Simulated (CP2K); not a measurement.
# Inner-shell spectrum of phosphinine

Where do the core excitations of phosphinine lie (C K edge), and which settings decide that?

Calculated with CP2K 2026.2; linear-response TDDFT with core-valence separation, all-electron GAPW.

Report form: the programs' logs are mostly left out.

## Step 1: Set-up

Bond lengths: C1–C2 1.404 Å, C2–C3 1.393 Å, C3–P4 1.836 Å, P4–C5 1.836 Å, C1–C6 1.404 Å, C5–C6 1.393 Å, C1–H7 1.091 Å, C2–H8 1.091 Å, C3–H9 1.086 Å, C5–H10 1.086 Å, C6–H11 1.091 Å. Angles: C1–C2–C3 124.8°, C1–C2–H8 117.6°, C3–C2–H8 117.6°, C2–C1–C6 123.7°, C2–C1–H7 118.2°, C6–C1–H7 118.2°, C2–C3–P4 123.7°, C2–C3–H9 119.6°, P4–C3–H9 116.7°, C3–P4–C5 99.3°, P4–C5–C6 123.7°, P4–C5–H10 116.7°, C6–C5–H10 119.6°, C1–C6–C5 124.8°.

## Step 2: Relaxing the start structure

The start structure is a rough guess, built from the bonding pattern.

Contents of run.inp:

```
&GLOBAL
  PROJECT mol
  RUN_TYPE GEO_OPT
  PRINT_LEVEL LOW
  PREFERRED_DIAG_LIBRARY SCALAPACK
&END GLOBAL
&MOTION
  &GEO_OPT
    OPTIMIZER BFGS
    MAX_ITER 60
    MAX_FORCE 6.0E-4
    MAX_DR 6.0E-3
    RMS_DR 3.0E-3
  &END GEO_OPT
&END MOTION
&FORCE_EVAL
  &DFT
    BASIS_SET_FILE_NAME BASIS_MOLOPT_UZH
    POTENTIAL_FILE_NAME POTENTIAL_UZH
    CHARGE 0
    &MGRID
      CUTOFF 320
      REL_CUTOFF 40
    &END MGRID
    &SCF
      EPS_SCF 1.0E-6
      MAX_SCF 60
    &END SCF
    &XC
      &XC_FUNCTIONAL PBE
      &END XC_FUNCTIONAL
    &END XC
  &END DFT
  &SUBSYS
    &CELL
      ABC 12 12 12
      PERIODIC XYZ
    &END CELL
    &TOPOLOGY
      &CENTER_COORDINATES
      &END CENTER_COORDINATES
    &END TOPOLOGY
    &COORD
      C    -0.249200    1.116300    0.056500
      C    -1.312600    0.202900   -0.017100
      C    -1.169600   -1.180500   -0.090700
      P     0.454700   -2.036800   -0.103200
      C     1.561600   -0.575500    0.001800
      C     1.102600    0.737900    0.064700
      H    -0.486500    2.179500    0.110400
      H    -2.326400    0.606800   -0.016500
      H    -2.053400   -1.809900   -0.144700
      H     2.629800   -0.772400    0.013900
      H     1.849000    1.531700    0.124800
    &END COORD
    &KIND C
      BASIS_SET TZV2P-MOLOPT-PBE-GTH-q4
      POTENTIAL GTH-PBE-q4
    &END KIND
    &KIND P
      BASIS_SET TZV2P-MOLOPT-PBE-GTH-q5
      POTENTIAL GTH-PBE-q5
    &END KIND
    &KIND H
      BASIS_SET TZV2P-MOLOPT-PBE-GTH-q1
      POTENTIAL GTH-PBE-q1
    &END KIND
  &END SUBSYS
&END FORCE_EVAL
```

Launch:

```sh
$ OMP_NUM_THREADS=2 cp2k.psmp -i run.inp -o run.out
```

Wall time 3.3 min (2 threads of Arm Neoverse N1, shared host); peak memory 0.98 GiB; 5.9 min of CPU time.

The optimisation converged. Bond lengths (Å): C1–C2 1.399, C1–C6 1.399, C2–C3 1.395, C3–P4 1.739, P4–C5 1.739, C5–C6 1.395, C–H 1.090 to 1.093.

## Step 3: C K edge, PBEh(45%), aug-cc-pVDZ

One atom of each bonding pattern is excited: C1 (bonded to 2 C and H), C2 (bonded to 2 C and H), counted 2 times and C3 (bonded to C, P and H), counted 2 times.

Contents of run.inp:

```
&GLOBAL
  PROJECT mol
  RUN_TYPE ENERGY
  PRINT_LEVEL LOW
  PREFERRED_DIAG_LIBRARY SCALAPACK
&END GLOBAL
&FORCE_EVAL
  &DFT
    BASIS_SET_FILE_NAME EMSL_BASIS_SETS
    POTENTIAL_FILE_NAME POTENTIAL
    AUTO_BASIS RI_XAS MEDIUM
    CHARGE 0
    &MGRID
      CUTOFF 300
      REL_CUTOFF 50
      NGRIDS 5
    &END MGRID
    &QS
      METHOD GAPW
    &END QS
    &POISSON
      PERIODIC NONE
      PSOLVER WAVELET
    &END POISSON
    &SCF
      SCF_GUESS ATOMIC
      EPS_SCF 1.0E-07
      MAX_SCF 60
    &END SCF
    &XC
      &XC_FUNCTIONAL
        &HYB_GGA_XC_PBEH
          _BETA 0.45
        &END HYB_GGA_XC_PBEH
      &END XC_FUNCTIONAL
      &HF
        FRACTION 0.45
        &MEMORY
          MAX_MEMORY 3600
        &END MEMORY
      &END HF
    &END XC
    &XAS_TDP
      &DONOR_STATES
        DEFINE_EXCITED BY_INDEX
        ATOM_LIST 1 2 3
        STATE_TYPES 1s 1s 1s
        N_SEARCH 10
        LOCALIZE
      &END DONOR_STATES
      TAMM_DANCOFF T
      N_EXCITED 30
      GRID C 150 200
      &KERNEL
        RI_REGION 3
        &XC_FUNCTIONAL
          &HYB_GGA_XC_PBEH
            _BETA 0.45
          &END HYB_GGA_XC_PBEH
        &END XC_FUNCTIONAL
        &EXACT_EXCHANGE
          FRACTION 0.45
        &END EXACT_EXCHANGE
      &END KERNEL
    &END XAS_TDP
    &LOCALIZE
    &END LOCALIZE
  &END DFT
  &SUBSYS
    &CELL
      ABC 13 13 13
      PERIODIC NONE
    &END CELL
    &TOPOLOGY
      &CENTER_COORDINATES
      &END CENTER_COORDINATES
    &END TOPOLOGY
    &COORD
      C    -0.251524    1.126048    0.056288
      C    -1.302419    0.205567   -0.017139
      C    -1.104669   -1.173724   -0.088472
      P     0.440437   -1.972228   -0.099084
      C     1.500058   -0.596594   -0.000346
      C     1.091787    0.736009    0.063597
      H    -0.488246    2.188768    0.110262
      H    -2.324878    0.590841   -0.017404
      H    -1.987276   -1.816118   -0.143079
      H     2.572914   -0.805366    0.011533
      H     1.853816    1.516798    0.123845
    &END COORD
    &KIND C
      BASIS_SET aug-cc-pVDZ
      POTENTIAL ALL
    &END KIND
    &KIND P
      BASIS_SET aug-cc-pVDZ
      POTENTIAL ALL
    &END KIND
    &KIND H
      BASIS_SET aug-cc-pVDZ
      POTENTIAL ALL
    &END KIND
  &END SUBSYS
&END FORCE_EVAL
```

The job ended after 2.4 min (2 threads; peak memory 2 GiB).

187 basis functions. The leading line of an atom is its first one with 35 % of the strongest within 2.5 eV of its lowest line over the strength cut. The first lines with a strength over 0.0015, states within 0.01 eV together:

```csv
atom,energy (eV),states,"strength, one atom"
C1 (bonded to 2 C and H),281.01,1,0.0485
,284.35,1,0.0112
,285.59,1,0.0035
,286.02,1,0.0094
,286.24,1,0.0016
,286.78,1,0.0025
,287.08,1,0.0065
"C2 (bonded to 2 C and H), 2 alike",281.30,1,0.0523
,284.46,1,0.0112
,285.61,1,0.0016
,285.73,1,0.0016
,286.30,1,0.0022
,286.33,1,0.0026
,286.78,1,0.0094
"C3 (bonded to C, P and H), 2 alike",280.87,1,0.0511
,284.50,1,0.0098
,285.24,1,0.0070
,285.54,1,0.0089
,285.99,1,0.0037
,286.21,1,0.0035
,286.35,1,0.0022
```

On this uncorrected scale the thresholds (GW2X ionisation energy less its shift, from the run below) lie at C1 286.5, C2 286.6 and C3 286.5 eV; lines above them are discretised continuum.

Broadened with Gaussians of full width 0.5 eV, alike atoms added (oscillator strength per eV; rows of zeros left out):

```
E (eV)    sum     C1     C2     C3
280.25  0.003  0.000  0.000  0.003
280.50  0.047  0.005  0.000  0.041
280.75  0.211  0.042  0.007  0.161
281.00  0.322  0.090  0.071  0.160
281.25  0.279  0.049  0.189  0.041
281.50  0.137  0.007  0.128  0.003
281.75  0.022  0.000  0.022  0.000
282.00  0.001  0.000  0.001  0.000
282.50  0.001  0.000  0.001  0.001
282.75  0.004  0.000  0.001  0.003
283.00  0.003  0.000  0.000  0.002
283.25  0.001  0.000  0.000  0.001
283.75  0.001  0.000  0.000  0.000
284.00  0.012  0.006  0.004  0.002
284.25  0.064  0.019  0.026  0.019
284.50  0.094  0.016  0.041  0.037
284.75  0.040  0.003  0.017  0.020
285.00  0.020  0.000  0.002  0.017
285.25  0.043  0.002  0.002  0.040
285.50  0.063  0.007  0.009  0.047
285.75  0.060  0.013  0.013  0.034
286.00  0.064  0.020  0.014  0.030
286.25  0.068  0.013  0.024  0.030
286.50  0.065  0.005  0.033  0.026
286.75  0.076  0.009  0.044  0.024
287.00  0.078  0.016  0.036  0.027
287.25  0.089  0.017  0.029  0.042
287.50  0.087  0.010  0.024  0.054
287.75  0.051  0.003  0.013  0.035
288.00  0.029  0.002  0.010  0.017
288.25  0.037  0.005  0.017  0.016
288.50  0.052  0.010  0.018  0.024
288.75  0.065  0.014  0.019  0.031
289.00  0.067  0.020  0.027  0.019
289.25  0.042  0.015  0.018  0.010
289.50  0.021  0.005  0.006  0.010
289.75  0.040  0.012  0.011  0.017
```

## Step 4: GW2X correction, C K edge

Changed: GW2X switched on. The orbitals of the earlier run with this functional and basis are copied in, so most of the SCF is skipped.

run.inp: that of step 3 with these lines changed.

```diff
@@ -25,3 +25,3 @@
     &SCF
-      SCF_GUESS ATOMIC
+      SCF_GUESS RESTART
       EPS_SCF 1.0E-07
@@ -64,2 +64,4 @@
       &END KERNEL
+      &GW2X
+      &END GW2X
     &END XAS_TDP
```

The job ended after 59 s (2 threads; peak memory 2.1 GiB; 1.7 min of CPU time).

The closing ENERGY line (-532.979 Ha) differs from the SCF total energy (-534.580 Ha); it is printed after the GW2X step and isn't used here.

Against PBEh(45%) in aug-cc-pVDZ, the leading lines move by +5.58 eV (C1, to 286.59), +5.66 eV (C2, to 286.96) and +5.12 eV (C3, to 285.99).

| atom | GW2X shift (eV) | core ionisation energy (eV) | leading line (eV) | term value (eV) |
| --- | --- | --- | --- | --- |
| C1 | 5.58 | 292.03 | 286.59 | 5.44 |
| C2 | 5.66 | 292.21 | 286.96 | 5.25 |
| C3 | 5.12 | 291.57 | 285.99 | 5.58 |

## Step 5: Another basis, C K edge

Changed: basis from aug-cc-pVDZ to aug-pc-1.

run.inp: that of step 3 with these lines changed.

```diff
@@ -91,3 +91,3 @@
     &KIND C
-      BASIS_SET aug-cc-pVDZ
+      BASIS_SET aug-pc-1
       POTENTIAL ALL
@@ -95,3 +95,3 @@
     &KIND P
-      BASIS_SET aug-cc-pVDZ
+      BASIS_SET aug-pc-1
       POTENTIAL ALL
@@ -99,3 +99,3 @@
     &KIND H
-      BASIS_SET aug-cc-pVDZ
+      BASIS_SET aug-pc-1
       POTENTIAL ALL
```

Run time: 2.2 min. Hardware: 2 threads; peak memory 2 GiB; 3.9 min of CPU time.

Against PBEh(45%) in aug-cc-pVDZ, the leading lines move by -0.25 eV (C1, to 280.76), -0.26 eV (C2, to 281.04) and -0.27 eV (C3, to 280.60); the strength of C1's goes from 0.0485 to 0.0506.

```
                              atom  energy (eV)  states  strength, one atom
          C1 (bonded to 2 C and H)       280.76       1              0.0506
                                         284.08       1              0.0113
                                         285.28       1              0.0035
                                         285.61       1              0.0075
 C2 (bonded to 2 C and H), 2 alike       281.04       1              0.0549
                                         284.20       1              0.0114
                                         285.32       1              0.0018
                                         285.43       1              0.0015
C3 (bonded to C, P and H), 2 alike       280.60       1              0.0535
                                         284.22       1              0.0097
                                         284.91       1              0.0079
                                         285.23       1              0.0086
```

## Step 6: The C K edge level by level

```
           level  exact exchange (%)  C1 (eV)  C2 (eV)  C3 (eV)
       PBEh(45%)                  45   281.01   281.30   280.87
PBEh(45%) + GW2X                  45   286.59   286.96   285.99
```

Leading lines.

## Step 7: Summary of results

| Item | Value |
| --- | --- |
| C 1s ionisation energy, PBEh(45%) + GW2X | C1 292.03, C2 292.21 and C3 291.57 eV |
| C K edge, leading lines, PBEh(45%) + GW2X | C1 286.59 eV, C2 286.96 eV and C3 285.99 eV |

In words: At PBEh(45%) + GW2X the leading lines run from C3 (bonded to C, P and H) to C2 (bonded to 2 C and H) over 0.97 eV. Not shown: BHandHLYP + GW2X at the C K edge and BHandHLYP at the C K edge, which gave a spurious low root or one that runs against the share of exact exchange. Lines are vertical, at one geometry, with no vibrational structure. GW2X ionisation energies and lines can be off by 1 to 2 eV either way, and a good line position may hide errors that cancel. These values hold no scalar relativity, about 0.1 eV for C 1s. Rydberg lines, and the discretised continuum above threshold, depend on the basis and the box.

[Logs are printed without paths, hosts, clocks, repeated set-up lines and the standing remarks that a program may print on its own settings, such as how far it seeks lower states.]

[Hosts, paths, dates, database ids (printed as entryN), source tags and the programs' standing remarks are cut or masked in the printed files.]
